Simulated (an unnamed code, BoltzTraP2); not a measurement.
## K3TeBr (invented, antiperovskite type): deformation potentials from strained cells

Aim: how do the band edges of K3TeBr (invented, antiperovskite type) move and split under small strains? The cell was relaxed beforehand at this level; its volume lies 30.7 % under that of the starting entry.

Calculated with the unnamed code; DFT LDA, scalar-relativistic, plane waves, PAW.

## 1. Starting point

Symmetry: Pm-3m, No. 221, cubic system. The conventional cell has a = 6.361 Å, b = 6.361 Å, c = 6.361 Å, α = 90.00°, β = 90.00°, γ = 90.00°. Nearest to Br lie 12 K at 4.50 Å. Te has 6 K at 3.18 Å nearest. K has 2 Te at 3.18 Å nearest. Farther neighbours and most contacts between anions are not listed.

Structure file:

```cif
data_structure
_symmetry_space_group_name_H-M 'Pm-3m'
_symmetry_Int_Tables_number 221
_cell_length_a 6.3607
_cell_length_b 6.3607
_cell_length_c 6.3607
_cell_angle_alpha 90.000
_cell_angle_beta 90.000
_cell_angle_gamma 90.000
_cell_volume 257.34
loop_
_atom_site_label
_atom_site_type_symbol
_atom_site_symmetry_multiplicity
_atom_site_Wyckoff_symbol
_atom_site_fract_x
_atom_site_fract_y
_atom_site_fract_z
_atom_site_occupancy
Br1 Br 1 a 0.00000 0.00000 0.00000 1
Te1 Te 1 b 0.50000 0.50000 0.50000 1
K1 K 3 c 0.50000 0.50000 0.00000 1
```

## 2. Tighter thresholds

The runs that follow take small differences, which need a base closer to rest than an ordinary relaxation gives.

Contents of input.yaml:

```yaml
crystal:
  lattice:
    - [6.3606740764, 0.0, 0.0]
    - [0.0, 6.3606740764, 0.0]
    - [0.0, 0.0, 6.3606740764]
  atoms:
    - { symbol: Br, position: [0.0, 0.0, 0.0] }
    - { symbol: Te, position: [0.5, 0.5, 0.5] }
    - { symbol: K, position: [0.5, 0.5, 0.0] }
    - { symbol: K, position: [0.5, 0.0, 0.5] }
    - { symbol: K, position: [0.0, 0.5, 0.5] }
kpoints:
  mp_grid: { grid: [4, 4, 4] }
hamiltonian:
  xc: lda
scf:
  occupations: { method: fixed }
output:
  forces: true
  stress: true
  eigenvalues: true
relax:
  adjacent_minimum: "off"
  f_tol: 0.001
  max_steps: 60
  cell: { stress_tol: 0.01 }
```

Run with:

```
dft run input.yaml --threads 4 --pin off --max-ram 9216MiB --backend cpu --events-out ev --progress --plain --runs-dir out
```

Numbers of over 12 decimals in the logs are rounded to 6 here.

Output:

```text
Engine: dft, x86_64-unknown-linux-gnu
Pseudopotentials: kind: paw
Pseudopotential: Br, paw, valence charge 7, recommended cutoff 420 eV (normal), Br.paw
Pseudopotential: Te, paw, valence charge 16, recommended cutoff 420 eV (normal), Te.paw
Pseudopotential: K, paw, valence charge 9, recommended cutoff 420 eV (normal), K.paw
Functional definition: SPW92
  exchange = slater_x
  correlation = pw_c
[...]
F+E_penalty+E_count = -14014.83421485 eV   max|allowed force component| = 1.335e-29 eV/Å   (the final SCF, on the basis selected at the relaxed cell)
  cell:  # Å, volume = 256.6756 Å³
    - [6.355185, 0, 0]
    - [0, 6.355185, 0.0]
    - [0, 0.0, 6.355185]
  atoms:
    - { symbol: Br, position: [0, 0, 0] }
    - { symbol: Te, position: [0.5, 0.5, 0.5] }
    - { symbol: K, position: [0.5, 0.5, 0] }
    - { symbol: K, position: [0.5, 0, 0.5] }
    - { symbol: K, position: [0, 0.5, 0.5] }
[key lines of the parts left out:]
SCF converged after 5 iterations
Free energy (F): -14014.834215 eV
Fermi energy:    1.134064 eV
P = ⅓ Tr σ = -0.0000 GPa (-0.000 kbar)
```

Run time: 2.2 s. Hardware: 4 threads of AMD EPYC 9R45, shared host; peak memory 0.63 GiB; 7.7 s of CPU time.

Little changed from the start: no atom moved by 0.005 Å and no cell edge by 0.1 %.

Numbers from this step:

| Quantity | Value |
| --- | --- |
| free energy | -14014.8342 eV |
| pressure | -1.42e-5 GPa |
| energy per atom | -2802.9668 eV |
| volume per atom | 51.34 Å³ |
| VBM k | 0, 0, 0 |
| CBM k | 0, 0, 0 |
| gap on the ground-state mesh | 1.652 eV |
| direct gap on the ground-state mesh | 1.652 eV |

## 3. Curvature at the band edges

The curvature is taken from levels at small steps around each extremum, in 13 directions and at two step lengths.

Contents of input.yaml:

```yaml
crystal:
  lattice:
    - [6.3551846791, 0.0, 0.0]
    - [0.0, 6.3551846791, 0.0]
    - [0.0, 0.0, 6.3551846791]
  atoms:
    - { symbol: Br, position: [0.0, 0.0, 0.0] }
    - { symbol: Te, position: [0.5, 0.5, 0.5] }
    - { symbol: K, position: [0.5, 0.5, 0.0] }
    - { symbol: K, position: [0.5, 0.0, 0.5] }
    - { symbol: K, position: [0.0, 0.5, 0.5] }
kpoints:
  mp_grid: { grid: [4, 4, 4] }
hamiltonian:
  xc: lda
scf:
  occupations: { method: gaussian, width: 0.01 }
  n_extra_bands: 11
output:
  eigenvalues: true
  eigenstates:
    kpoints:
      - [0.0, 0.0, 0.0]
      - [0.008091672, 0.0, 0.0]
      - [0.0, 0.008091672, 0.0]
      - [0.0, 0.0, 0.008091672]
      - [0.005721676, 0.005721676, 0.0]
      - [0.005721676, -0.005721676, 0.0]
      - [0.005721676, 0.0, 0.005721676]
      - [0.005721676, 0.0, -0.005721676]
      [... 98 more points cut here ...]
checkpoint:
  read: start.run
  write: ck
  compress: false
  write_wavefunctions: false
  write_every: 100000
```

Output:

```text
[...]
Crystal: 5 atoms, lattice volume = 256.676 Å³
Basis set: ecut = 420 eV, 4945 PW (Γ)
Bands: 36, of which v1, the nominal top of the filled ones, is band 25 counted from 1 (24 counted from 0)
Symmetry: 48 space group operations
[...]
k-points: 10 of 64
[...]
--- Band table (eV; the first three rows and the last of 10) ---
  k-point 0: bands = [... 21 lower, -0.1039, 1.1341, 1.1341, 1.1341, 2.7856, 4.8759, 4.8759, 5.4996, ... 7 higher]
  k-point 1: bands = [... 21 lower, -0.0959, 0.6715, 1.0826, 1.0826, 3.2929, 4.9877, 5.1478, 5.6141, ... 7 higher]
  k-point 2: bands = [... 21 lower, -0.0874, 0.2979, 1.0323, 1.0323, 4.2296, 4.3470, 5.6508, 5.7632, ... 7 higher]
  k-point 9: bands = [... 21 lower, -0.1674, 0.2430, 0.2430, 0.2430, 5.5053, 5.5411, 5.5411, 5.5411, ... 7 higher]
[key lines of the parts left out:]
SCF converged after 2 iterations
Free energy (F): -14014.834215 eV
Fermi energy:    1.959869 eV
```

Run time: 4.2 s. Hardware: 4 threads; peak memory 0.87 GiB; 16 s of CPU time.

Numbers from this step:

| Item | Value |
| --- | --- |
| gap | 1.651 eV |
| least direct gap at the extrema | 1.651 eV |

Principal masses from central differences at 0.008 and 0.03 1/Å; none where several bands meet, where no mass tensor could be fitted or where the gap at the point is too small for a parabola. Band extrema:

```tsv
band	point	k1	k2	k3	valleys in the zone	degeneracy	E - E_VBM (eV)	direct gap there (eV)	m1 (m_e)	m2 (m_e)	m3 (m_e)	DOS mass of one valley (m_e)	conductivity mass (m_e)	non-parabolicity (1/eV)
conduction	Γ	0	0	0	1	1	1.651	1.651	0.363	0.363	0.363	0.363	0.363	-
valence	Γ	0	0	0	1	3	0	1.651	-	-	-	-	-	-
```

The refined gap is 1.651 eV, within a few meV of the value on the ground-state mesh. The valence top is threefold here, which spin–orbit coupling would split.

## 4. Strained cell: uniform, +0.5 %

Uniform scaling of the cell gives the volume potentials and the stiffness against it.

The cell differs from the one that the last finished run ended in (a 6.355 → 6.387 Å, b 6.355 → 6.387 Å, c 6.355 → 6.387 Å).

Contents of input.yaml:

```yaml
crystal:
  lattice:
    - [6.3869606025, 0.0, 0.0]
    - [0.0, 6.3869606025, 0.0]
    - [0.0, 0.0, 6.3869606025]
  atoms:
    - { symbol: Br, position: [0.0, 0.0, 0.0] }
    - { symbol: Te, position: [0.5, 0.5, 0.5] }
    - { symbol: K, position: [0.5, 0.5, 0.0] }
    - { symbol: K, position: [0.5, 0.0, 0.5] }
    - { symbol: K, position: [0.0, 0.5, 0.5] }
kpoints:
  mp_grid: { grid: [4, 4, 4] }
hamiltonian:
  xc: lda
scf:
  occupations: { method: gaussian, width: 0.01 }
  n_extra_bands: 9
output:
  forces: true
  stress: true
  eigenvalues: true
  eigenstates: { kpoints: [[0.0, 0.0, 0.0], [0.0, 0.0, 0.0]] }
  write_potential: true
  volumetric_format: npy
```

Output:

```text
[...]
Crystal: 5 atoms, lattice volume = 260.545 Å³
Basis set: ecut = 420 eV, 5041 PW (Γ)
Bands: 34, of which v1, the nominal top of the filled ones, is band 25 counted from 1 (24 counted from 0)
Symmetry: 48 space group operations
[...]
k-points: 10 of 64
[...]
k-point 0: bands = [... 21 lower, -0.1599, 1.0417, 1.0417, 1.0417, 2.7010, 4.7915, 4.7915, 5.4236, ... 5 higher]
  k-point 1: bands = [... 21 lower, -0.1517, 0.5918, 0.9923, 0.9923, 3.2015, 4.8938, 5.0613, 5.5366, ... 5 higher]
  k-point 2: bands = [... 21 lower, -0.1430, 0.2280, 0.9439, 0.9439, 4.1397, 4.2349, 5.5669, 5.6835, ... 5 higher]
  k-point 9: bands = [... 21 lower, -0.2212, 0.1771, 0.1771, 0.1771, 5.4182, 5.4310, 5.4310, 5.4310, ... 5 higher]
[key lines of the parts left out:]
SCF converged after 7 iterations
Free energy (F): -14014.832332 eV
Fermi energy:    1.871392 eV
P = ⅓ Tr σ = -0.1554 GPa (-1.554 kbar)
```

It took 0.96 s on 4 threads; peak memory 0.61 GiB.

From the run's Fermi level; bands 1 to 25 are filled. Levels at the listed points:

```tsv
k1	k2	k3	band 23 (eV)	band 24 (eV)	band 25 (eV)	band 26 (eV)	band 27 (eV)	band 28 (eV)
0	0	0	-0.8297	-0.8297	-0.8297	0.8297	2.92	2.92
0	0	0	-0.8297	-0.8297	-0.8297	0.8297	2.92	2.92
```

The pressure is -0.16 GPa.

The run ends at a pressure of -0.16 GPa.

## 5. Strained cell: uniform, -0.5 %

The same strain reversed: the difference of the two runs gives the linear term.

The cell differs from the one that the last finished run ended in (a 6.387 → 6.323 Å, b 6.387 → 6.323 Å, c 6.387 → 6.323 Å).

Edit input.yaml of step 4 so:

```diff
@@ -2,5 +2,5 @@
   lattice:
-    - [6.3869606025, 0.0, 0.0]
-    - [0.0, 6.3869606025, 0.0]
-    - [0.0, 0.0, 6.3869606025]
+    - [6.3234087557, 0.0, 0.0]
+    - [0.0, 6.3234087557, 0.0]
+    - [0.0, 0.0, 6.3234087557]
   atoms:
```

Output:

```text
[...]
Crystal: 5 atoms, lattice volume = 252.845 Å³
Basis set: ecut = 420 eV, 4945 PW (Γ)
Bands: 34, of which v1, the nominal top of the filled ones, is band 25 counted from 1 (24 counted from 0)
Symmetry: 48 space group operations
[...]
k-points: 10 of 64
[...]
k-point 0: bands = [... 21 lower, -0.0465, 1.2292, 1.2292, 1.2292, 2.8721, 4.9616, 4.9616, 5.5769, ... 5 higher]
  k-point 1: bands = [... 21 lower, -0.0387, 0.7536, 1.1756, 1.1756, 3.3862, 5.0832, 5.2357, 5.6930, ... 5 higher]
  k-point 2: bands = [... 21 lower, -0.0304, 0.3699, 1.1233, 1.1233, 4.3215, 4.4614, 5.7364, 5.8443, ... 5 higher]
  k-point 9: bands = [... 21 lower, -0.1122, 0.3106, 0.3106, 0.3106, 5.5941, 5.6539, 5.6539, 5.6539, ... 5 higher]
[key lines of the parts left out:]
SCF converged after 7 iterations
Free energy (F): -14014.832276 eV
Fermi energy:    2.050657 eV
P = ⅓ Tr σ = 0.1668 GPa (1.668 kbar)
```

Elapsed: 0.95 s, on 4 threads; peak memory 0.61 GiB; 3.1 s of CPU time.

From the run's Fermi level; bands 1 to 25 are filled. Levels at the listed points:

```tsv
k1	k2	k3	band 23 (eV)	band 24 (eV)	band 25 (eV)	band 26 (eV)	band 27 (eV)	band 28 (eV)
0	0	0	-0.8215	-0.8215	-0.8215	0.8214	2.911	2.911
0	0	0	-0.8215	-0.8215	-0.8215	0.8214	2.911	2.911
```

The pressure is 0.17 GPa.

The run ends at a pressure of 0.17 GPa.

## 6. Strained cell: along z, +0.5 %

A stretch along z lowers the symmetry: it can split degenerate edges and shift valleys on the z axis against those on x and y.

The cell differs from the one that the last finished run ended in (a 6.323 → 6.355 Å, b 6.323 → 6.355 Å, c 6.323 → 6.387 Å).

Edit input.yaml of step 5 so:

```diff
@@ -2,5 +2,5 @@
   lattice:
-    - [6.3234087557, 0.0, 0.0]
-    - [0.0, 6.3234087557, 0.0]
-    - [0.0, 0.0, 6.3234087557]
+    - [6.3551846791, 0.0, 0.0]
+    - [0.0, 6.3551846791, 0.0]
+    - [0.0, 0.0, 6.3869606025]
   atoms:
```

Output:

```text
[...]
Crystal: 5 atoms, lattice volume = 257.959 Å³
Basis set: ecut = 420 eV, 4985 PW (Γ)
Bands: 34, of which v1, the nominal top of the filled ones, is band 25 counted from 1 (24 counted from 0)
Symmetry: 16 space group operations
[...]
k-points: 18 of 64
[...]
k-point 0: bands = [... 21 lower, -0.1215, 1.0926, 1.1083, 1.1083, 2.7572, 4.8365, 4.8589, 5.4722, ... 5 higher]
  k-point 1: bands = [... 21 lower, -0.1137, 0.6420, 1.0586, 1.0586, 3.2610, 4.9448, 5.1278, 5.5899, ... 5 higher]
  k-point 2: bands = [... 21 lower, -0.1054, 0.2777, 1.0099, 1.0099, 4.2000, 4.2990, 5.6261, 5.7345, ... 5 higher]
  k-point 17: bands = [... 21 lower, -0.1843, 0.2196, 0.2196, 0.2233, 5.4760, 5.4934, 5.5096, 5.5096, ... 5 higher]
[key lines of the parts left out:]
SCF converged after 7 iterations
Free energy (F): -14014.833616 eV
Fermi energy:    1.932807 eV
P = ⅓ Tr σ = -0.0523 GPa (-0.523 kbar)
```

It took 1.3 s on 4 threads; peak memory 0.66 GiB.

From the run's Fermi level; bands 1 to 25 are filled. Levels at the listed points:

```tsv
k1	k2	k3	band 23 (eV)	band 24 (eV)	band 25 (eV)	band 26 (eV)	band 27 (eV)	band 28 (eV)
0	0	0	-0.8402	-0.8245	-0.8245	0.8244	2.904	2.926
0	0	0	-0.8402	-0.8245	-0.8245	0.8244	2.904	2.926
```

At this level the gap is 1.65 eV on the k-mesh of the self-consistent run, which can miss the band edges.

## 7. Strained cell: along z, -0.5 %

The opposite sign, so that central differences cancel the even orders.

The cell differs from the one that the last finished run ended in (c 6.387 → 6.323 Å).

Edit input.yaml of step 6 so:

```diff
@@ -4,3 +4,3 @@
     - [0.0, 6.3551846791, 0.0]
-    - [0.0, 0.0, 6.3869606025]
+    - [0.0, 0.0, 6.3234087557]
   atoms:
```

Output:

```text
[...]
Crystal: 5 atoms, lattice volume = 255.392 Å³
Basis set: ecut = 420 eV, 4945 PW (Γ)
Bands: 34, of which v1, the nominal top of the filled ones, is band 25 counted from 1 (24 counted from 0)
Symmetry: 16 space group operations
[...]
k-points: 18 of 64
[...]
k-point 0: bands = [... 21 lower, -0.0826, 1.1601, 1.1601, 1.1767, 2.8142, 4.8931, 4.9156, 5.5211, ... 5 higher]
  k-point 1: bands = [... 21 lower, -0.0779, 0.7018, 1.1069, 1.1069, 3.3250, 5.0311, 5.1681, 5.6385, ... 5 higher]
  k-point 2: bands = [... 21 lower, -0.0693, 0.3186, 1.0549, 1.0549, 4.2595, 4.3956, 5.6760, 5.7922, ... 5 higher]
  k-point 17: bands = [... 21 lower, -0.1486, 0.2631, 0.2665, 0.2665, 5.5347, 5.5730, 5.5730, 5.5894, ... 5 higher]
[key lines of the parts left out:]
SCF converged after 7 iterations
Free energy (F): -14014.833589 eV
Fermi energy:    1.995443 eV
P = ⅓ Tr σ = 0.0551 GPa (0.551 kbar)
```

Elapsed: 1.3 s, on 4 threads; peak memory 0.66 GiB; 4.7 s of CPU time.

From the run's Fermi level; bands 1 to 25 are filled. Levels at the listed points:

```tsv
k1	k2	k3	band 23 (eV)	band 24 (eV)	band 25 (eV)	band 26 (eV)	band 27 (eV)	band 28 (eV)
0	0	0	-0.8354	-0.8354	-0.8188	0.8188	2.898	2.92
0	0	0	-0.8354	-0.8354	-0.8188	0.8188	2.898	2.92
```

The run ends at a pressure of 0.06 GPa.

(Continued in part 2 of 2.)

[Launcher and loader lines and one remark on files are left out of these logs.]

[Logs are printed without paths, hosts, clocks, repeated set-up lines and the standing remarks that a program may print on its own settings, such as how far it seeks lower states.]

[Hosts, paths, dates, database ids (printed as entryN), source tags and the programs' standing remarks are cut or masked in the printed files.]
